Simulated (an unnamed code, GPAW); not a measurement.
# A 4-layer slab of Ru(0001): converging a work function, part 2 of 3

How do cutoff, mesh, smearing and the dipole layer change the work function of a 4-layer slab of Ru(0001)?

GPAW 26.7.0 and the unnamed code; unnamed-code plane waves; slab in vacuum with a dipole correction, relaxation (the session's first sound run).

So far, upper work function (eV): step 2 (relaxation) 5.03.

### 3. The slab's potential

The work function is the vacuum plateau of the electrostatic potential less the Fermi level; a dipole layer lets the two faces have plateaus of their own.

This step: GPAW, PAW setups; slab in vacuum (GPAW 26.7.0).

Contents of run.py:

```python
import json
import numpy as np
from ase import Atoms
from gpaw import GPAW, PW

slab = Atoms(
    ['Ru', 'Ru', 'Ru', 'Ru'],
    positions=[
        [2.70000, 1.55885, 8.00000],
        [0.00000, 0.00000, 10.13840],
        [2.70000, 1.55885, 12.29785],
        [-0.00000, 0.00000, 14.37742]],
    cell=[[2.7, 0.0, 0.0], [1.35, 2.33827, 0.0], [0.0, 0.0, 22.4152]],
    pbc=[True, True, False])

slab.calc = GPAW(mode=PW(400), xc='PBE', kpts={'size': (13, 13, 1), 'gamma': True},
                 occupations={'name': 'fermi-dirac', 'width': 0.1}, nbands='160%',
                 convergence={'density': 1e-05}, maxiter=200,
                 poissonsolver={'dipolelayer': 'xy'},
                 symmetry={'tolerance': 1e-3}, txt='slab.txt')
result = {}
energy = slab.get_potential_energy()
fermi = slab.calc.get_fermi_level()
v = slab.calc.get_electrostatic_potential().mean((0, 1)) - fermi
n = slab.calc.get_pseudo_density().mean((0, 1))
L = slab.cell[2, 2]
z = np.arange(len(v)) * L / len(v)
low, high = slab.positions[:, 2].min(), slab.positions[:, 2].max()
below, above = np.interp([low - 5.8, high + 5.8], z, v)
slopes = [np.interp(x, z, np.gradient(v, z)) for x in (low - 5.8, high + 5.8)]
eps = np.array([[slab.calc.get_eigenvalues(k, s) for k in range(len(slab.calc.get_ibz_k_points()))]
                for s in range(slab.calc.get_number_of_spins())]) - fermi
top, bottom = eps[eps < 0].max(), eps[eps > 0].min()
dipole = slab.get_dipole_moment()[2]
print(f'energy {energy:.4f} eV, Fermi level {fermi:.4f} eV, dipole {dipole:.5f} e A')
print(f'potential 5.8 A off the faces, from the Fermi level: lower {below:.4f} eV, upper {above:.4f} eV')
print(f'slope of the potential there: lower {slopes[0]:.5f}, upper {slopes[1]:.5f} eV/A')
print(f'nearest levels on the mesh: {top:.4f} and {bottom:.4f} eV')
print('magnetic moment', round(slab.get_magnetic_moment(), 3))
result.update(energy=energy, fermi=fermi, dipole=dipole, below=below, above=above, slopes=slopes, edges=[top, bottom],
              z=z.tolist(), v=v.tolist(), n=n.tolist(), positions=slab.positions.tolist(),
              forces=slab.get_forces(apply_constraint=False).tolist(), moments=slab.get_magnetic_moments().tolist())
json.dump(result, open('result.json', 'w'))
```

Started as:

```console
$ OMP_NUM_THREADS=1 OPENBLAS_NUM_THREADS=1 python run.py
```

What it wrote:

```text
energy -35.4508 eV, Fermi level 2.1219 eV, dipole 0.00105 e A
potential 5.8 A off the faces, from the Fermi level: lower 5.0429 eV, upper 5.0120 eV
slope of the potential there: lower -0.00017, upper 0.00015 eV/A
nearest levels on the mesh: -0.0137 and 0.0083 eV
magnetic moment 0.0
```

Numbers from this step:

| Item | Value |
| --- | --- |
| dipole along the normal | 0.001049 e·Å |
| levels nearest the Fermi level on the mesh | -0.01366, 0.008342 eV from the Fermi level |
| upper work function | 5.012 eV |
| lower work function | 5.043 eV |

The electrostatic potential energy of an electron (without an applied field's), less the Fermi level, planar mean oscillates, so the rows of the table below give means over windows of 1 Å about each position, cut where the curve ends. Its maxima inside the range that stand out by 2 % of the span (Å: eV): 9.1: -1.80, 11.2: -1.83, 13.3: -2.47. Its minima: 8.0: -28.0, 10.1: -28.4, 12.3: -28.4, 14.4: -27.9.

Electrostatic potential energy of an electron (without an applied field's), less the Fermi level, planar mean against z; means over each step:

| z (Å) | electrostatic potential energy of an electron (without an applied field's), less the Fermi level, planar mean (eV) |
| --- | --- |
| 0 | 5.04 |
| 1 | 5.04 |
| 2 | 5.04 |
| 3 | 5.04 |
| 4 | 5.04 |
| 5 | 5.00 |
| 6 | 4.51 |
| 7 | -1.62 |
| 8 | -21.9 |
| 9 | -4.95 |
| 10 | -21.7 |
| 11 | -6.39 |
| 12 | -19.2 |
| 13 | -9.65 |
| 14 | -17.2 |
| 15 | -10.2 |
| 16 | 3.63 |
| 17 | 4.90 |
| 18 | 5.00 |
| 19 | 5.01 |
| 20 | 5.01 |
| 21 | 5.01 |
| 22 | 5.01 |

The pseudo valence density, planar mean oscillates, so the rows of the table below give means over windows of 2.13 Å about each position, cut where the curve ends. Its maxima inside the range that stand out by 2 % of the span (Å: e/Å³): 7.9: 2.55, 10.0: 2.54, 12.4: 2.59, 14.3: 2.60. Its minima: 9.2: 0.385, 11.3: 0.371, 13.2: 0.416.

Pseudo valence density, planar mean against z; means over each step:

| z (Å) | pseudo valence density, planar mean (e/Å³) |
| --- | --- |
| 3.19 | 3.4e-5 |
| 5.32 | 0.00727 |
| 7.46 | 1.04 |
| 9.58 | 1.18 |
| 11.71 | 1.18 |
| 13.84 | 1.21 |
| 15.97 | 0.139 |
| 18.11 | 5.4e-4 |
| 20.23 | 2.9e-6 |

Force by atom:

| atom | x (eV/Å) | y (eV/Å) | z (eV/Å) | size |
| --- | --- | --- | --- | --- |
| Ru1 | 0.000 | 0.000 | 0.528 | 0.528 |
| Ru2 | 0.000 | 0.000 | -0.505 | 0.505 |
| Ru3 | 0.000 | 0.000 | -0.018 | 0.018 |
| Ru4 | 0.000 | 0.000 | -0.006 | 0.006 |

The potential is flat to 1.7e-4 eV/Å where it is read, so the vacuum is wide enough. The geometry is the other program's minimum; here the largest force on a free atom is 0.018 eV/Å.

### 4. Cutoff 200

The cutoff limits how sharply the smooth valence waves can vary, which tells mostly near the atoms.

Edit run.py of step 3 so:

```diff
@@ -15,3 +15,3 @@
 
-slab.calc = GPAW(mode=PW(400), xc='PBE', kpts={'size': (13, 13, 1), 'gamma': True},
+slab.calc = GPAW(mode=PW(200), xc='PBE', kpts={'size': (13, 13, 1), 'gamma': True},
                  occupations={'name': 'fermi-dirac', 'width': 0.1}, nbands='160%',
```

What it wrote:

```text
energy -32.3374 eV, Fermi level 2.1480 eV, dipole 0.00089 e A
potential 5.8 A off the faces, from the Fermi level: lower 5.0869 eV, upper 5.0567 eV
slope of the potential there: lower -0.00049, upper -0.00050 eV/A
nearest levels on the mesh: -0.0221 and 0.0011 eV
magnetic moment 0.0
```

The run finished. A setting was moved off its sound value on purpose, so it serves as a test and not as the result.

The fault put into the input: a cutoff under that of the base run: the energy of the cell lies 3.1 eV from the base value (ecut = 200).

Side by side:

| quantity | this run | sound run | difference |
| --- | --- | --- | --- |
| upper work function (eV) | 5.0567 | 5.0120 | 0.0448 |
| lower work function (eV) | 5.0869 | 5.0429 | 0.0440 |

One result that differs is the upper work function, 5.06 eV against 5.01 eV.

### 5. Cutoff 300

The cutoff limits how sharply the smooth valence waves can vary, which tells mostly near the atoms.

Edit run.py of step 4 so:

```diff
@@ -15,3 +15,3 @@
 
-slab.calc = GPAW(mode=PW(200), xc='PBE', kpts={'size': (13, 13, 1), 'gamma': True},
+slab.calc = GPAW(mode=PW(300), xc='PBE', kpts={'size': (13, 13, 1), 'gamma': True},
                  occupations={'name': 'fermi-dirac', 'width': 0.1}, nbands='160%',
```

What it wrote:

```text
energy -34.2473 eV, Fermi level 2.1291 eV, dipole 0.00107 e A
potential 5.8 A off the faces, from the Fermi level: lower 5.0564 eV, upper 5.0246 eV
slope of the potential there: lower -0.00055, upper 0.00047 eV/A
nearest levels on the mesh: -0.0099 and 0.0082 eV
magnetic moment 0.0
```

The run finished. A setting was moved off its sound value on purpose, so it serves as a test and not as the result.

The fault put into the input: a cutoff under that of the base run: the energy of the cell lies 1.2 eV from the base value (ecut = 300).

Side by side:

| quantity | this run | sound run | difference |
| --- | --- | --- | --- |
| upper work function (eV) | 5.0246 | 5.0120 | 0.0127 |
| lower work function (eV) | 5.0564 | 5.0429 | 0.0135 |

### 6. Cutoff 700: ecut = 700

The cutoff limits how sharply the smooth valence waves can vary, which tells mostly near the atoms.

Edit run.py of step 5 so:

```diff
@@ -15,3 +15,3 @@
 
-slab.calc = GPAW(mode=PW(300), xc='PBE', kpts={'size': (13, 13, 1), 'gamma': True},
+slab.calc = GPAW(mode=PW(700), xc='PBE', kpts={'size': (13, 13, 1), 'gamma': True},
                  occupations={'name': 'fermi-dirac', 'width': 0.1}, nbands='160%',
```

What it wrote:

```text
energy -35.8007 eV, Fermi level 2.1205 eV, dipole 0.00106 e A
potential 5.8 A off the faces, from the Fermi level: lower 5.0420 eV, upper 5.0109 eV
slope of the potential there: lower -0.00006, upper 0.00007 eV/A
nearest levels on the mesh: -0.0141 and 0.0088 eV
magnetic moment 0.0
```

This step gave:

```
dipole along the normal                    : 0.001059 e·Å
levels nearest the Fermi level on the mesh : -0.01405, 0.008792 eV from the Fermi level
upper work function                        : 5.011 eV
lower work function                        : 5.042 eV
```

The electrostatic potential energy of an electron (without an applied field's), less the Fermi level, planar mean oscillates, so the rows of the table below give means over windows of 1 Å about each position, cut where the curve ends. Its maxima inside the range that stand out by 2 % of the span (Å: eV): 9.0: -1.80, 11.2: -1.83, 13.4: -2.49. Its minima: 8.0: -28.0, 10.2: -28.3, 12.3: -28.4, 14.4: -27.9.

The electrostatic potential energy of an electron (without an applied field's), less the Fermi level, planar mean by z; means over each step:

| z (Å) | electrostatic potential energy of an electron (without an applied field's), less the Fermi level, planar mean (eV) |
| --- | --- |
| 0 | 5.04 |
| 1 | 5.04 |
| 2 | 5.04 |
| 3 | 5.04 |
| 4 | 5.04 |
| 5 | 5.00 |
| 6 | 4.51 |
| 7 | -1.58 |
| 8 | -22.0 |
| 9 | -4.90 |
| 10 | -21.7 |
| 11 | -6.31 |
| 12 | -19.3 |
| 13 | -9.62 |
| 14 | -17.2 |
| 15 | -10.2 |
| 16 | 3.63 |
| 17 | 4.90 |
| 18 | 5.00 |
| 19 | 5.01 |
| 20 | 5.01 |
| 21 | 5.01 |
| 22 | 5.01 |

The pseudo valence density, planar mean oscillates, so the rows of the table below give means over windows of 2.08 Å about each position, cut where the curve ends. Its maxima inside the range that stand out by 2 % of the span (Å: e/Å³): 8.0: 2.68, 10.1: 2.65, 12.3: 2.67, 14.4: 2.67. Its minima: 9.1: 0.375, 11.2: 0.360, 13.3: 0.406.

The pseudo valence density, planar mean by z; means over each step:

| z (Å) | pseudo valence density, planar mean (e/Å³) |
| --- | --- |
| 3.12 | 2.7e-5 |
| 5.20 | 0.00502 |
| 7.28 | 0.951 |
| 9.36 | 1.17 |
| 11.44 | 1.14 |
| 13.52 | 1.22 |
| 15.60 | 0.391 |
| 17.68 | 0.00145 |
| 19.76 | 7.8e-6 |

Force by atom:

| atom | x (eV/Å) | y (eV/Å) | z (eV/Å) | size |
| --- | --- | --- | --- | --- |
| Ru1 | 0.000 | 0.000 | 0.540 | 0.540 |
| Ru2 | 0.000 | 0.000 | -0.505 | 0.505 |
| Ru3 | 0.000 | 0.000 | -0.015 | 0.015 |
| Ru4 | 0.000 | 0.000 | -0.021 | 0.021 |

The upper face's work function is 5.011 eV, against 5.012 eV in the first plane-wave PBE run at this geometry.

### 7. K mesh 4×4

The mesh in the plane samples the bands: a metal's Fermi level needs it dense, and band edges must lie on it.

Edit run.py of step 6 so:

```diff
@@ -15,3 +15,3 @@
 
-slab.calc = GPAW(mode=PW(700), xc='PBE', kpts={'size': (13, 13, 1), 'gamma': True},
+slab.calc = GPAW(mode=PW(400), xc='PBE', kpts={'size': (4, 4, 1), 'gamma': True},
                  occupations={'name': 'fermi-dirac', 'width': 0.1}, nbands='160%',
```

What it wrote:

```text
energy -35.6773 eV, Fermi level 2.2283 eV, dipole 0.00208 e A
potential 5.8 A off the faces, from the Fermi level: lower 4.8655 eV, upper 4.8051 eV
slope of the potential there: lower -0.00017, upper 0.00015 eV/A
nearest levels on the mesh: -0.0013 and 0.0621 eV
magnetic moment 0.0
```

The run finished with changed settings (kpts = [4, 4]); it serves as a test.

The two runs compared:

| quantity | this run | sound run | difference |
| --- | --- | --- | --- |
| upper work function (eV) | 4.8051 | 5.0120 | -0.207 |
| lower work function (eV) | 4.8655 | 5.0429 | -0.177 |

One result that differs is the upper work function, 4.81 eV against 5.01 eV.

### 8. K mesh 8×8

The mesh in the plane samples the bands: a metal's Fermi level needs it dense, and band edges must lie on it.

Edit run.py of step 7 so:

```diff
@@ -15,3 +15,3 @@
 
-slab.calc = GPAW(mode=PW(400), xc='PBE', kpts={'size': (4, 4, 1), 'gamma': True},
+slab.calc = GPAW(mode=PW(400), xc='PBE', kpts={'size': (8, 8, 1), 'gamma': True},
                  occupations={'name': 'fermi-dirac', 'width': 0.1}, nbands='160%',
```

What it wrote:

```text
energy -35.4542 eV, Fermi level 2.1373 eV, dipole 0.00110 e A
potential 5.8 A off the faces, from the Fermi level: lower 5.0218 eV, upper 4.9895 eV
slope of the potential there: lower -0.00017, upper 0.00016 eV/A
nearest levels on the mesh: -0.0281 and 0.0072 eV
magnetic moment 0.0
```

The run finished with changed settings (kpts = [8, 8]); it serves as a test.

Side by side:

| quantity | this run | sound run | difference |
| --- | --- | --- | --- |
| upper work function (eV) | 4.9895 | 5.0120 | -0.0225 |
| lower work function (eV) | 5.0218 | 5.0429 | -0.0211 |

### 9. K mesh 20×20: kpts = [20, 20]

The mesh in the plane samples the bands: a metal's Fermi level needs it dense, and band edges must lie on it.

Edit run.py of step 8 so:

```diff
@@ -15,3 +15,3 @@
 
-slab.calc = GPAW(mode=PW(400), xc='PBE', kpts={'size': (8, 8, 1), 'gamma': True},
+slab.calc = GPAW(mode=PW(400), xc='PBE', kpts={'size': (20, 20, 1), 'gamma': True},
                  occupations={'name': 'fermi-dirac', 'width': 0.1}, nbands='160%',
```

What it wrote:

```text
energy -35.4442 eV, Fermi level 2.1152 eV, dipole 0.00111 e A
potential 5.8 A off the faces, from the Fermi level: lower 5.0546 eV, upper 5.0218 eV
slope of the potential there: lower -0.00011, upper 0.00012 eV/A
nearest levels on the mesh: -0.0444 and 0.0136 eV
magnetic moment 0.0
```

This step gave:

```
dipole along the normal                    : 0.001112 e·Å
levels nearest the Fermi level on the mesh : -0.04439, 0.01356 eV from the Fermi level
upper work function                        : 5.022 eV
lower work function                        : 5.055 eV
```

The electrostatic potential energy of an electron (without an applied field's), less the Fermi level, planar mean oscillates, so the rows of the table below give means over windows of 1 Å about each position, cut where the curve ends. Its maxima inside the range that stand out by 2 % of the span (Å: eV): 9.1: -1.80, 11.2: -1.83, 13.3: -2.47. Its minima: 8.0: -28.0, 10.1: -28.4, 12.3: -28.4, 14.4: -27.9.

The electrostatic potential energy of an electron (without an applied field's), less the Fermi level, planar mean by z; means over each step:

| z (Å) | electrostatic potential energy of an electron (without an applied field's), less the Fermi level, planar mean (eV) |
| --- | --- |
| 0 | 5.05 |
| 1 | 5.05 |
| 2 | 5.05 |
| 3 | 5.05 |
| 4 | 5.05 |
| 5 | 5.01 |
| 6 | 4.53 |
| 7 | -1.61 |
| 8 | -21.9 |
| 9 | -4.95 |
| 10 | -21.7 |
| 11 | -6.39 |
| 12 | -19.2 |
| 13 | -9.65 |
| 14 | -17.2 |
| 15 | -10.2 |
| 16 | 3.64 |
| 17 | 4.91 |
| 18 | 5.01 |
| 19 | 5.02 |
| 20 | 5.02 |
| 21 | 5.02 |
| 22 | 5.02 |

The upper face's work function is 5.022 eV, against 5.012 eV in the first plane-wave PBE run at this geometry.

### 10. Scheme Fermi-Dirac, smearing 0.3

Smearing changes the occupations near the Fermi level, and with them the level itself. Smearing helps the SCF of a metal converge, but it blurs occupations at band edges near the Fermi level.

Edit run.py of step 9 so:

```diff
@@ -15,4 +15,4 @@
 
-slab.calc = GPAW(mode=PW(400), xc='PBE', kpts={'size': (20, 20, 1), 'gamma': True},
-                 occupations={'name': 'fermi-dirac', 'width': 0.1}, nbands='160%',
+slab.calc = GPAW(mode=PW(400), xc='PBE', kpts={'size': (13, 13, 1), 'gamma': True},
+                 occupations={'name': 'fermi-dirac', 'width': 0.3}, nbands='160%',
                  convergence={'density': 1e-05}, maxiter=200,
```

What it wrote:

```text
energy -35.4453 eV, Fermi level 2.1391 eV, dipole 0.00112 e A
potential 5.8 A off the faces, from the Fermi level: lower 5.0196 eV, upper 4.9867 eV
slope of the potential there: lower -0.00013, upper 0.00014 eV/A
nearest levels on the mesh: -0.0545 and 0.0013 eV
magnetic moment 0.0
```

This step gave:

```yaml
dipole_along_the_normal: 0.001116 e·Å
levels_nearest_the_fermi_level_on_the_mesh: -0.05447, 0.001329 eV from the Fermi level
upper_work_function: 4.987 eV
lower_work_function: 5.020 eV
```

The electrostatic potential energy of an electron (without an applied field's), less the Fermi level, planar mean oscillates, so the rows of the table below give means over windows of 1 Å about each position, cut where the curve ends. Its maxima inside the range that stand out by 2 % of the span (Å: eV): 9.1: -1.81, 11.2: -1.85, 13.3: -2.48. Its minima: 8.0: -28.0, 10.1: -28.4, 12.3: -28.4, 14.4: -27.9.

The electrostatic potential energy of an electron (without an applied field's), less the Fermi level, planar mean by z; means over each step:

| z (Å) | electrostatic potential energy of an electron (without an applied field's), less the Fermi level, planar mean (eV) |
| --- | --- |
| 0 | 5.01 |
| 1 | 5.02 |
| 2 | 5.02 |
| 3 | 5.02 |
| 4 | 5.02 |
| 5 | 4.98 |
| 6 | 4.49 |
| 7 | -1.64 |
| 8 | -22.0 |
| 9 | -4.96 |
| 10 | -21.7 |
| 11 | -6.39 |
| 12 | -19.2 |
| 13 | -9.65 |
| 14 | -17.2 |
| 15 | -10.3 |
| 16 | 3.61 |
| 17 | 4.87 |
| 18 | 4.98 |
| 19 | 4.99 |
| 20 | 4.99 |
| 21 | 4.99 |
| 22 | 4.99 |

The upper face's work function is 4.987 eV, against 5.012 eV in the first plane-wave PBE run at this geometry.

[end of part 2 of 3]

[Logs are printed without paths, hosts, clocks, repeated set-up lines and the standing remarks that a program may print on its own settings, such as how far it seeks lower states.]

[Hosts, paths, dates, database ids (printed as entryN), source tags and the programs' standing remarks are cut or masked in the printed files.]
